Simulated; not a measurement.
# 1T-CrTe2 bilayer (AB) in a perpendicular field, part 3 of 4

What dipole does a perpendicular field induce in the 1T-CrTe2 bilayer (AB)? A positive field points along +c.

Plane-wave DFT, PBE+U-D3(BJ), built-in PAW.

So far, work function, upper face (eV): step 3 (single point, field 0) 5.12.

In doubt: warnings of the run leave room for a lower electronic state, so energies may not be the lowest and differences between runs may mislead.

## (4) Single point, field 0.03 V/Å

input.yaml

```yaml
crystal:
  lattice:
    - [3.6513211179, 0.0, 0.0]
    - [-1.8256605589, 3.1621368454, 0.0]
    - [0.0, 0.0, 28.4891542599]
  atoms:
    - { symbol: Te, position: [0.6666666667, 0.3333333333, 0.3159096938], spin: -0.28 }
    - { symbol: Cr, position: [0.0, 0.0, 0.3797520662], spin: 3.58 }
    - { symbol: Te, position: [0.3333333333, 0.6666666667, 0.4426613618], spin: -0.29 }
    - { symbol: Te, position: [0.0, 0.0, 0.5573386382], spin: -0.29 }
    - { symbol: Cr, position: [0.3333333333, 0.6666666667, 0.6202479338], spin: 3.58 }
    - { symbol: Te, position: [0.6666666667, 0.3333333333, 0.6840903062], spin: -0.28 }
magnetization:
  spin_polarized: true
kpoints:
  mp_grid: { grid: [18, 18, 1] }
  band_path:
    path: [[0, 0, 0], [0.5, 0, 0], [0.33333333, 0.33333333, 0], [0, 0, 0]]
    npoints: 16
hamiltonian:
  xc: pbe
  dispersion: d3bj
  hubbard: { sites: [{ species: Cr, l: d, u_eff: 4.0 }] }
scf:
  occupations: { method: fermi_dirac, width: 0.02585 }
  convergence: { dr2_threshold: 1.0e-10 }
efield:
  axis: 3
  dipole_correction: true
  ramp_position: 0.97
  ramp_width: 0.06
  amplitude: 0.03
output:
  write_potential: true
  write_density: true
  volumetric_format: npy
```

Launch:

```sh
> dft run input.yaml --threads 4 --pin off --max-ram 12288MiB --backend cpu --events-out ev --progress --plain --runs-dir out
```

Numbers of over 12 decimals in the logs are rounded to 6 here.

The log of the run:

```text
[...]
Crystal: 6 atoms, lattice volume = 328.935 Å³
Basis set: ecut = 420 eV, 6311 PW (Γ)
Bands: 61, of which v1, the nominal top of the filled ones, is band 46 counted from 1 (45 counted from 0)
Symmetry: 6 space group operations
k-points: 37 of 324 (time reversal used)
[...]
Starting moments: Σ|m| = 8.3 μB on 6 of 6 sites
[...]
k-point 1 ↑: bands = [... 42 lower, -0.1344, -0.0922, 0.3788, 1.6757, 3.6315, 3.7186, 3.8045, 3.9419, ... 11 higher]
  k-point 2 ↑: bands = [... 42 lower, -0.1780, -0.0886, 0.6270, 1.7112, 3.0638, 3.0722, 3.6195, 3.7783, ... 11 higher]
  k-point 36 ↓: bands = [... 42 lower, 0.7718, 0.7916, 5.5243, 5.9647, 5.9710, 6.3881, 6.3910, 6.3927, ... 11 higher]
Occupation matrices written to <dir>
[key lines of the parts left out:]
SCF converged after 25 iterations
Magnetization: 5.9505 μB (48.9753 up, 43.0247 down)
Free energy (F): -34674.225623 eV
Fermi energy:    2.140728 eV
Dipole field:    D = 0.013832 V/Å  (p = 0.025145 e·Å, saw-weighted, corrected)
```

The job ended after 27 min (4 threads of Arm Neoverse V2, shared host; peak memory 7.1 GiB).

The dipole is 0.0251 e·Å.

## (5) Atoms held, field -0.03 V/Å

Changes to input.yaml since step 4:

```diff
@@ -31,3 +31,3 @@
   ramp_width: 0.06
-  amplitude: 0.03
+  amplitude: -0.03
 output:
```

The log of the run:

```text
[...]
Crystal: 6 atoms, lattice volume = 328.935 Å³
Basis set: ecut = 420 eV, 6311 PW (Γ)
Bands: 61, of which v1, the nominal top of the filled ones, is band 46 counted from 1 (45 counted from 0)
Symmetry: 6 space group operations
k-points: 37 of 324 (time reversal used)
[...]
Starting moments: Σ|m| = 8.3 μB on 6 of 6 sites
[...]
k-point 1 ↑: bands = [... 42 lower, -0.1344, -0.0922, 0.3788, 1.6757, 3.6315, 3.7186, 3.8045, 3.9419, ... 11 higher]
  k-point 2 ↑: bands = [... 42 lower, -0.1780, -0.0886, 0.6270, 1.7112, 3.0638, 3.0722, 3.6195, 3.7783, ... 11 higher]
  k-point 36 ↓: bands = [... 42 lower, 0.7718, 0.7916, 5.5243, 5.9647, 5.9710, 6.3881, 6.3910, 6.3927, ... 11 higher]
Occupation matrices written to <dir>
[key lines of the parts left out:]
SCF converged after 28 iterations
Magnetization: 5.9505 μB (48.9753 up, 43.0247 down)
Free energy (F): -34674.225623 eV
Fermi energy:    2.140730 eV
Dipole field:    D = -0.013835 V/Å  (p = -0.025150 e·Å, saw-weighted, corrected)
```

Elapsed: 27 min, on 4 threads; peak memory 7.1 GiB; 1.8 h of CPU time.

The dipole is -0.0251 e·Å.

## (6) Single point, field 0.15 V/Å

Changes to input.yaml since step 5:

```diff
@@ -29,5 +29,5 @@
   dipole_correction: true
-  ramp_position: 0.97
-  ramp_width: 0.06
-  amplitude: -0.03
+  ramp_position: 0.9677
+  ramp_width: 0.0646
+  amplitude: 0.15
 output:
```

The log of the run:

```text
[...]
Crystal: 6 atoms, lattice volume = 328.935 Å³
Basis set: ecut = 420 eV, 6311 PW (Γ)
Bands: 61, of which v1, the nominal top of the filled ones, is band 46 counted from 1 (45 counted from 0)
Symmetry: 6 space group operations
k-points: 37 of 324 (time reversal used)
[...]
Starting moments: Σ|m| = 8.3 μB on 6 of 6 sites
[...]
k-point 1 ↑: bands = [... 42 lower, -0.1335, -0.0933, 0.3783, 1.6749, 3.6302, 3.7181, 3.8034, 3.9412, ... 11 higher]
  k-point 2 ↑: bands = [... 42 lower, -0.1774, -0.0894, 0.6261, 1.7104, 3.0595, 3.0747, 3.6184, 3.7777, ... 11 higher]
  k-point 36 ↓: bands = [... 42 lower, 0.7734, 0.7955, 5.5234, 5.9512, 5.9826, 6.3867, 6.3872, 6.3950, ... 11 higher]
Occupation matrices written to <dir>
[key lines of the parts left out:]
SCF converged after 29 iterations
Magnetization: 5.9505 μB (48.9752 up, 43.0248 down)
Free energy (F): -34674.234676 eV
Fermi energy:    2.139878 eV
Dipole field:    D = 0.069184 V/Å  (p = 0.125764 e·Å, saw-weighted, corrected)
```

Wall time 30 min (4 threads); peak memory 7.1 GiB.

The dipole is 0.126 e·Å.

## (7) Single point, field 0.25 V/Å

Changes to input.yaml since step 6:

```diff
@@ -31,3 +31,3 @@
   ramp_width: 0.0646
-  amplitude: 0.15
+  amplitude: 0.25
 output:
```

The log of the run:

```text
Te: projections on atomic orbitals take those of the free atom [Kr] 4d10 5s2 5p4, of charge +0.00 (hamiltonian.pseudopotentials.projection_atoms); the dataset's partial waves leave at most 7.8e-6 of an orbital's norm unspanned inside its sphere
Cr: projections on atomic orbitals take those of the free atom [Ne] 3s2 3p6 3d5 4s1, of charge +0.00 (hamiltonian.pseudopotentials.projection_atoms); the dataset's partial waves leave at most 7.0e-7 of an orbital's norm unspanned inside its sphere
Engine: dft, aarch64-unknown-linux-gnu
Pseudopotentials: kind: paw
Pseudopotential: Te, paw, valence charge 16, recommended cutoff 420 eV (normal), Te.paw
Pseudopotential: Cr, paw, valence charge 14, recommended cutoff 420 eV (normal), Cr.paw
Functional definition: PBE
  parameter kappa = 0.804
  parameter beta = 0.066725
  exchange = pbe_x(kappa = kappa, mu = beta*pi^2/3)
  correlation = pbe_c(beta = beta)
Crystal: 6 atoms, lattice volume = 328.935 Å³
Basis set: ecut = 420 eV, 6311 PW (Γ)
Bands: 61, of which v1, the nominal top of the filled ones, is band 46 counted from 1 (45 counted from 0)
Symmetry: 6 space group operations
k-points: 37 of 324 (time reversal used)
Non-local potential: Te, projectors of the file, l = 0: 2, l = 1: 2, l = 2: 2, l = 3: 2
Non-local potential: Cr, projectors of the file, l = 0: 3, l = 1: 2, l = 2: 3, l = 3: 1
PAW form: soft (Blöchl's): semilocal exchange-correlation on the pseudo side does not see the compensation charge
PAW one-centre angular grid: Te, 590 points (default); XC on 64 Gauss nodes
PAW one-centre angular grid: Cr, 590 points (default); XC on 64 Gauss nodes
Initial density: superposition of atomic densities (neutral atoms: chi_scale 0, normalization atom, screened)
Starting moments: Σ|m| = 8.3 μB on 6 of 6 sites
Initial wavefunctions: pseudopotential atomic-orbital guess
Functional: x = pbe(κ = 0.804, μ = 0.219515), c = pbe(β = 0.066725)
SCF iter   1: F=—  HF=-34674.138541 eV  |F-HF|=—  |Δ(HF+E_count)|=         —  Δρ=4.15e-2 (↑4.15e-2 ↓1.65e-2)  dr2=8.69e0  dr2_m=1.38e0  M=5.568 μB ∫|m|=8.368 μB  β_m=0.30  ethr=3.10e-3  p=0.210 e·Å  D=1.16e-1 V/Å  ΔV_dip=-3.29 eV  dr2_dipole=5.73e-5  V_vac-E_F(+/−)=6.96/3.77 eV  ⟨swp⟩=11.3  Hψ=21950  notcnv=0  defer=2
efield: sawtooth ramp at fractional position 0.9677 (set: `efield.ramp_position`, or a place that a band, a saddle search or an elastic batch's reference lends), width 0.0646; the density the first Hamiltonian is built on has a dipole p = 0.210 e·Å; the dipole correction subtracts the counter field D = 1.16e-1 V/Å, which shifts the + side's vacuum level by -3.29 eV against the − side's; the planar-averaged density in the ramp window peaks in size at 1.7e-5 e/Å³
preconditioner: auto → none  [metal: Δε(μ)=0.017 eV  Ē_g=8.718 eV  σ=0.026 eV  W_gap=0.16  n_scr=74 (ndim 8)  ℏωp=12.3 eV  f_vac=0.503  D(μ)=3.62/eV (n_scr^D=12)  sad-step TF]
[...]
SCF 1 converged in 33 iterations: F = -34674.251444 eV  dr2 = 8.82e-11
[...]
Symmetry: 2 space group operations
k-points: 91 of 324 (time reversal used)
[...]
Starting moments: Σ|m| = 8.3 μB on 6 of 6 sites; this step starts from the density that it was given
[...]
efield: sawtooth ramp at fractional position 0.9677 (kept from the solve that this one continues, or follows in the run), width 0.0646; the density the first Hamiltonian is built on has a dipole p = 0.210 e·Å; the dipole correction subtracts the counter field D = 1.15e-1 V/Å, which shifts the + side's vacuum level by -3.29 eV against the − side's; the planar-averaged density in the ramp window peaks in size at 1.3e-5 e/Å³
[...]
SCF 2 converged in 9 iterations: F = -34674.251444 eV  dr2 = 1.43e-11
[...]
efield: sawtooth ramp at fractional position 0.9677 (kept from the solve that this one continues, or follows in the run), width 0.0646; the density the first Hamiltonian is built on has a dipole p = 0.210 e·Å; the dipole correction subtracts the counter field D = 1.15e-1 V/Å, which shifts the + side's vacuum level by -3.29 eV against the − side's; the planar-averaged density in the ramp window peaks in size at 1.3e-5 e/Å³
[...]
SCF 3 converged in 11 iterations: F = -34674.251444 eV  dr2 = 2.27e-11
[...]
efield: sawtooth ramp at fractional position 0.9677 (kept from the solve that this one continues, or follows in the run), width 0.0646; the density the first Hamiltonian is built on has a dipole p = 0.210 e·Å; the dipole correction subtracts the counter field D = 1.15e-1 V/Å, which shifts the + side's vacuum level by -3.29 eV against the − side's; the planar-averaged density in the ramp window peaks in size at 1.3e-5 e/Å³
[...]
SCF 4 converged in 11 iterations: F = -34674.251444 eV  dr2 = 8.89e-12
an SCF from another whole filling of 2 corrected shells (2 electrons), with 4 of the crystal's symmetry operations given up (91 k-points in place of 37), reached no lower state that the run goes on to. This is no proof of a minimum. Whole fillings of corrected shells: 3 of 3 tried, 0 with no close
WARN: an SCF from ferrimagnetic starting moments (-0.28, -3.64, -0.29, -0.29, 3.64, -0.28 Bohr magnetons, atom by atom) was not made, by what the run has read of turns of its moments that order reads lower: the deck asks for what bars it, or types moments that do (magnetization.spin_polarized, in the input reference, names some of the keys), or the run goes by scf.lower_state_search: light, the default, which as a rule tries one only behind a close that has lost an order of both signs, or on which an open d or half-filled 4f shell of a PAW file has lost a moment that was set nearer to Hund's than to what is left; [rest of the remark cut]
WARN: The output density's exchange-correlation potential varies sharply where the density is thin. Do not read a vacuum level from v_tot or v_xc, or from such a field of the output density. On a cell that repeats whose density bears no net charge and no dipole along the vacuum's axis use v_es (v_loc + v_h of the components); under efield.dipole_correction with no amplitude use v_es + v_field, which holds any externa [...]
this state was not tested for a lower state beside it, because the mixer in use, unlike msr1, does not test its closes by its own steps (another_mixer; see scf.mixing.algorithm and scf.lower_state_search)
NSCF: frozen V_eff on 49 k-points
```

It took 30 min on 4 threads; peak memory 7.1 GiB.

The run was cut off at the time limit after its SCF cycle had converged; no result of it is taken.

[end of part 3 of 4]

[Logs are printed without paths, hosts, clocks, repeated set-up lines and the standing remarks that a program may print on its own settings, such as how far it seeks lower states.]

[Hosts, paths, dates, database ids (printed as entryN), source tags and the programs' standing remarks are cut or masked in the printed files.]

[Maps of the electrostatic potential energy from the program leave out the sawtooth potential of an applied field or a dipole correction, so their vacuum need not be flat; planar profiles and work functions include it.]
